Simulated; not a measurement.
# CsH (rocksalt (001) film, 3 layers): band gap by G0W0 on LDA

How far does one-shot GW move the LDA gap of CsH (rocksalt (001) film, 3 layers)?

Main program and level: unnamed code; LDA, then G0W0 on it, plane waves, PAW.

This is a report of a sequence of runs, with most program output left out.

## (1) The starting structure

The cell holds 6 atoms: 3 Cs and 3 H. Its edges and angles: a = 4.509 Å, b = 4.509 Å, c = 40.000 Å, α = 90.0°, β = 90.0°, γ = 90.0°. It derives from CsH. Vacuum lies along c.

The start is a generated structure, not a measured one. Spin-orbit coupling is left out unless a step names it. The default PAW set here is soft_2. Its files were made with PBE. The Coulomb interaction is cut off across the vacuum.

## (2) Relaxing the structure

Gaps follow bond lengths, so the structure is brought to rest first.

This step: DFT, LDA, plane waves, PAW.

The input, input.yaml:

```yaml
crystal:
  lattice:
    - [4.5085128368, 0.0, 0.0]
    - [0.0, 4.5085128368, 0.0]
    - [0.0, 0.0, 40.0]
  atoms:
    - { symbol: Cs, position: [0.0, 0.0, 0.4203] }
    - { symbol: H, position: [0.5, 0.5, 0.4203] }
    - { symbol: Cs, position: [0.5, 0.5, 0.5] }
    - { symbol: H, position: [0.0, 0.0, 0.5] }
    - { symbol: Cs, position: [0.0, 0.0, 0.5797] }
    - { symbol: H, position: [0.5, 0.5, 0.5797] }
  periodic: [true, true, false]
kpoints:
  mp_grid: { grid: [6, 6, 1] }
hamiltonian:
  xc: lda
scf:
  occupations: { method: fermi_dirac, width: 0.02 }
relax:
  f_tol: 0.02
  max_steps: 100
```

Launch:

```bash
> dft run input.yaml --threads 4 --pin off --max-ram 17510MiB --backend cpu --events-out ev --progress --plain --runs-dir out
```

The job ended after 9.2 s (4 threads of Arm Neoverse V2, shared host; peak memory 0.97 GiB).

Step by step:

```csv
step,energy less that of the first step (eV),largest force component (eV/Å)
1,0.0000,0.1189
2,-0.0394,0.0363
3,-0.0398,0.0405
4,-0.0409,0.0032
```

The run keeps the 16 symmetry operations that it works with, so distortions that break them were not tested.

The atoms that moved most (Å):

```
atom     dx     dy      dz  length
  H6  0.000  0.000  -0.208   0.208
  H2  0.000  0.000   0.208   0.208
 Cs5  0.000  0.000  -0.170   0.170
 Cs1  0.000  0.000   0.170   0.170
```

Final coordinates:

```xyz
6
Lattice="4.5085 0.0000 0.0000 0.0000 4.5085 0.0000 0.0000 0.0000 40.0000" Properties=species:S:1:pos:R:3
Cs    0.0000    0.0000   16.9824
H     2.2543    2.2543   17.0196
Cs    2.2543    2.2543   20.0000
H     0.0000    0.0000   20.0000
Cs    0.0000    0.0000   23.0176
H     2.2543    2.2543   22.9804
```

## (3) The LDA band structure

The cheap functional maps the bands first; the places of the edges decide which points the dearer methods must see.

The cell differs from the one that the last finished run ended in (c 40.000 → 35.300 Å).

The input, input.yaml:

```yaml
crystal:
  lattice:
    - [4.5085128368, 0.0, 0.0]
    - [0.0, 4.5085128368, 0.0]
    - [0.0, 0.0, 35.3]
  atoms:
    - { symbol: Cs, position: [0.0, 0.0, 0.4145162091] }
    - { symbol: H, position: [0.5, 0.5, 0.4155705441] }
    - { symbol: Cs, position: [0.5, 0.5, 0.5] }
    - { symbol: H, position: [0.0, 0.0, 0.5] }
    - { symbol: Cs, position: [0.0, 0.0, 0.5854837909] }
    - { symbol: H, position: [0.5, 0.5, 0.5844294559] }
  periodic: [true, true, false]
kpoints:
  mp_grid: { grid: [4, 4, 1] }
  band_path:
    path: [[0, 0, 0], [0.5, 0, 0], [0.5, 0.5, 0], [0, 0.5, 0], [0, 0, 0]]
    npoints: 10
hamiltonian:
  xc: lda
scf:
  occupations: { method: fermi_dirac, width: 0.02 }
  n_extra_bands: 6
output:
  eigenvalues: true
  forces: true
  stress: true
  write_density: true
  write_potential: true
  elf: true
  volumetric_format: npy
```

Elapsed: 7.2 s, on 4 threads; peak memory 0.9 GiB; 27 s of CPU time.

This step gave:

```
filled bands                    : 15
gap                             : 2.133 eV
valence top at                  : X
conduction bottom at            : X
least direct gap                : 2.133 eV
cell height                     : 35.3 Å
thickness between outer atoms   : 6.035 Å
ionisation potential (top face) : 3.306 eV
electron affinity (top face)    : 1.174 eV
```

The gap is direct, at (0.500, 0.000, 0.000).

Electronic bands along the path, in eV, zero at the top of the highest nominally filled band:

```
  point  band 12  band 13  band 14  band 15  band 16  band 17  band 18  band 19
      Γ    -8.03    -1.73    -1.24    -1.11     2.56     2.58     2.84     3.57
halfway    -8.04    -1.17    -0.82    -0.62     2.63     2.72     3.20     3.32
      X    -8.06    -0.48    -0.37     0.00     2.13     2.14     2.81     3.35
halfway    -8.15    -0.87    -0.76    -0.40     2.84     2.91     3.29     3.84
      S    -8.23    -1.22    -1.11    -0.75     3.06     3.06     3.89     3.89
halfway    -8.15    -0.87    -0.76    -0.40     2.84     2.91     3.29     3.84
      Y    -8.06    -0.48    -0.37     0.00     2.13     2.14     2.81     3.35
halfway    -8.04    -1.17    -0.82    -0.62     2.63     2.72     3.20     3.32
      Γ    -8.03    -1.73    -1.24    -1.11     2.56     2.58     2.84     3.57
```

Valence density in the ca plane at fractional y = 0.000, with atoms of Cs and H within 0.2 Å of it. It is the smooth field of the valence electrons, not physical close to the nuclei.

Values in units of 1e-1 e/Å³, 7 rows by 16 columns, each cell a mean:
```
0.0 0.0 0.0 0.0 0.0 0.0 0.8 8.3 8.7 2.8 2.1 4.1 1.1 8.0 8.6 3.2
0.0 0.0 0.0 0.0 0.0 0.0 0.3 3.5 5.1 0.8 0.6 0.8 0.4 3.2 5.3 0.9
0.0 0.0 0.0 0.0 0.0 0.0 0.1 0.4 0.6 0.2 0.2 0.2 0.1 0.4 0.6 0.1
0.0 0.0 0.0 0.0 0.0 0.0 0.0 0.1 0.2 0.1 0.1 0.2 0.1 0.1 0.2 0.1
0.0 0.0 0.0 0.0 0.0 0.0 0.1 0.8 1.2 0.3 0.2 0.3 0.2 0.8 1.2 0.3
0.0 0.0 0.0 0.0 0.0 0.0 0.4 5.4 7.6 1.3 0.9 1.3 0.6 5.0 7.8 1.5
0.0 0.0 0.0 0.0 0.0 0.0 1.0 8.3 7.1 3.2 2.7 6.2 1.2 8.1 6.8 3.8
```
Columns run along c (16.0 Å, from fractional 0.19 to 0.64 of the cell), rows up along a (4.5 Å). Atoms in or near the plane, at fractional coordinates: Cs at (0.41, 0.00), H at (0.50, 0.00), Cs at (0.59, 0.00).

Electrostatic potential energy in the ca plane at fractional y = 0.000, with atoms of Cs and H within 0.2 Å of it. With pseudopotentials it is smooth inside the atoms' cores, unlike the true potential.

Values in eV, 7 rows by 16 columns, each cell a mean:
```
  0   0   0   0   0  -1  -3 -24 -27  -8  -1  -7  -1 -23 -27 -10
  0   0   0   0   0   0  -2 -10 -15  -3   1   1  -1 -10 -15  -3
  0   0   0   0   0   0   0  -2  -2  -1   0   0   0  -2  -2  -1
  0   0   0   0   0   0   0  -1  -1   0   0  -1   0  -1  -1   0
  0   0   0   0   0   0  -1  -3  -4  -1   0   0   0  -3  -4  -1
  0   0   0   0   0   0  -2 -16 -21  -4   1   1  -1 -14 -22  -5
  0   0   0   0   0  -1  -4 -25 -27  -9  -3 -12  -1 -24 -26 -11
```
Columns run along c (16.0 Å, from fractional 0.19 to 0.64 of the cell; values clipped at the 3rd and 97th percentile), rows up along a (4.5 Å). Atoms in or near the plane, at fractional coordinates: Cs at (0.41, 0.00), H at (0.50, 0.00), Cs at (0.59, 0.00).

## (4) G0W0 on the 4×4×1 mesh

Now the one-shot GW correction: screening in the RPA, then the self-energy of the levels asked for.

This step: G0W0 on LDA, plane waves, PAW.

input.yaml, the sections that differ from step 3:

```yaml
kpoints:
  mp_grid: { grid: [4, 4, 1] }
scf:
  occupations: { method: fixed }
  convergence: { dr2_threshold: 1.0e-10 }
gw:
  n_empty_bands: 491
  ecut_chi: 45.0
  qp_bands: [v2, c2]
  qp_kpoints: band_edges
  screening: { model: contour_deformation }
# crystal, hamiltonian: as in step 3
# output: removed
```

The job ended after 2.6 min (4 threads; peak memory 4.8 GiB; 9.9 min of CPU time).

Numbers from this step:

| Property | Result |
| --- | --- |
| bands summed | 506 |
| plane waves in the screening matrix | 531 |
| q-points in the mesh | 16 |
| G0W0 gap on the mesh | 4.380 eV |
| k of the valence top | 0, -0.5, 0 |
| k of the conduction bottom | 0, 0, 0 |
| starting gap on the mesh | 2.133 eV |
| Z at the valence top | 0.7480 |
| Z at the conduction bottom | 0.8800 |
| least direct G0W0 gap on the computed points | 4.522 eV |

The gap on the mesh goes from 2.13 eV to 4.38 eV, a correction of +2.25 eV, though a band edge has moved to another state.

Limits: finite bands, cutoff and mesh; coarse mesh for a sheet; no spin-orbit coupling. v1 is the top filled band, c1 the lowest empty one. The levels before and after the correction (eV, zero at the valence-band top of each column):

```
           conduction bottom  valence top
Kohn-Sham               2.13         0.00
     G0W0               4.38         0.00
```

```
                   level  occupation  energy (eV)
Kohn-Sham           Γ v2           2       -1.242
Kohn-Sham           Γ v1           2       -1.105
Kohn-Sham           Γ c1           0        2.563
Kohn-Sham           Γ c2           0        2.575
Kohn-Sham  (0 -0.5 0) v2           2       -0.366
Kohn-Sham  (0 -0.5 0) v1           2        0.000
Kohn-Sham  (0 -0.5 0) c1           0        2.133
Kohn-Sham  (0 -0.5 0) c2           0        2.136
     G0W0           Γ v2           2       -1.238
     G0W0           Γ v1           2       -1.085
     G0W0           Γ c1           0        4.393
     G0W0           Γ c2           0        4.380
     G0W0  (0 -0.5 0) v2           2       -0.362
     G0W0  (0 -0.5 0) v1           2        0.000
     G0W0  (0 -0.5 0) c1           0        4.522
     G0W0  (0 -0.5 0) c2           0        4.549
```

How the two edges are built up, in eV (the quasiparticle level is the starting level plus Σx plus Σc less Vxc):

| run | edge | start | Σx | Σc | Vxc | Z | QP |
| --- | --- | --- | --- | --- | --- | --- | --- |
| G0W0 | valence top | -3.31 | -13.74 | 1.97 | -10.55 | 0.75 | -4.53 |
| G0W0 | conduction bottom | -0.73 | -1.21 | -1.32 | -3.12 | 0.88 | -0.15 |

 Where G0W0 reorders the edges (G0W0), the two states listed lie further apart at the start than the starting gap.

## (5) Spin-orbit coupling

The many-body steps leave out spin-orbit coupling, so its effect is taken from a two-component run, with twice the bands.

This step: DFT, LDA with spin-orbit coupling, plane waves, PAW.

input.yaml, the sections that differ from step 4:

```yaml
kpoints:
  mp_grid: { grid: [4, 4, 1] }
  band_path:
    path: [[0.0, 0.0, 0.0], [0.5, 0.0, 0.0], [0.5, 0.5, 0.0], [0.0, 0.5, 0.0]]
    npoints: 1
scf:
  occupations: { method: fixed }
  n_extra_bands: 12
magnetization:
  noncollinear: true
  spin_orbit: true
output:
  eigenvalues: true
  forces: true
  stress: true
  write_density: true
  write_potential: true
  elf: true
  volumetric_format: npy
# crystal, hamiltonian: as in step 4
# gw: removed
```

Wall time 27 s (4 threads); peak memory 2.2 GiB.

Numbers from this step:

* gap: 2.131 eV
* valence top at: X
* conduction bottom at: X
* least direct gap: 2.131 eV
* cell height: 35.3 Å
* thickness between outer atoms: 6.035 Å
* ionisation potential (top face): 3.308 eV
* electron affinity (top face): 1.176 eV

The gap is that of LDA.

With spin-orbit coupling the LDA gap goes from 2.133 eV to 2.131 eV, a change of −0.002 eV, read at the same corners and edge points and on the mesh. Added to the G0W0 gap, 4.380 eV, it gives 4.379 eV.

## (6) Results

```json
{
 "LDA gap": "2.13 eV, direct",
 "G0W0 gap on the mesh": "4.38 eV, from k = (0.000, -0.500, 0.000) to k = Γ",
 "with the spin-orbit change": "4.38 eV",
 "GW settings": "4×4×1 mesh, 491 empty bands, screening to 45 eV",
 "known limits": "not at the basis limit; coarse mesh for a sheet"
}
```

The correction moves the gap on the mesh from 2.13 eV to 4.38 eV (+2.25 eV). The two states that bound the G0W0 gap shift by −1.22 and +0.59 eV on the run's own scale; in a sheet such absolute shifts are far from their band limit. G0W0 reorders the edges: its gap runs from (0.000, -0.500, 0.000) to Γ, states that lie 2.58 eV apart in LDA. Like for like they move by +1.81 eV; the correction varies over the zone, so a rigid shift is only rough here. Z is 0.75 and 0.88 at the edges, as usual for well-defined quasiparticles. The GW step took 2.6 min, about 21 times the 7.2 s of the LDA step. Bands and cutoff are finite, so the gap is not at the basis limit. The miss can reach some tenths of an eV and take either sign; the mesh is an error of its own. In a film the band edges may be surface states, so its gap need not approach the bulk's. At these cutoffs the gaps of films stand short of the band limit, often by tenths of an eV, while the trend with thickness is less touched. The mesh in the plane is coarse for a sheet; gap and any exciton binding can still move on denser ones.

[Paths, hosts, dates, memory and timing lines, banners, echoed tables and standing remarks are left out of the program output.]

[Logs are printed without paths, hosts, clocks, repeated set-up lines and the standing remarks that a program may print on its own settings, such as how far it seeks lower states.]

[Runs of the session that timed out or met a known fault of the program may be left out.]

[Cells called generated may have been cut or substituted from an entry of the Crystallography Open Database or the Materials Project.]

[Hosts, paths, dates, database ids (printed as entryN), source tags and the programs' standing remarks are cut or masked in the printed files.]
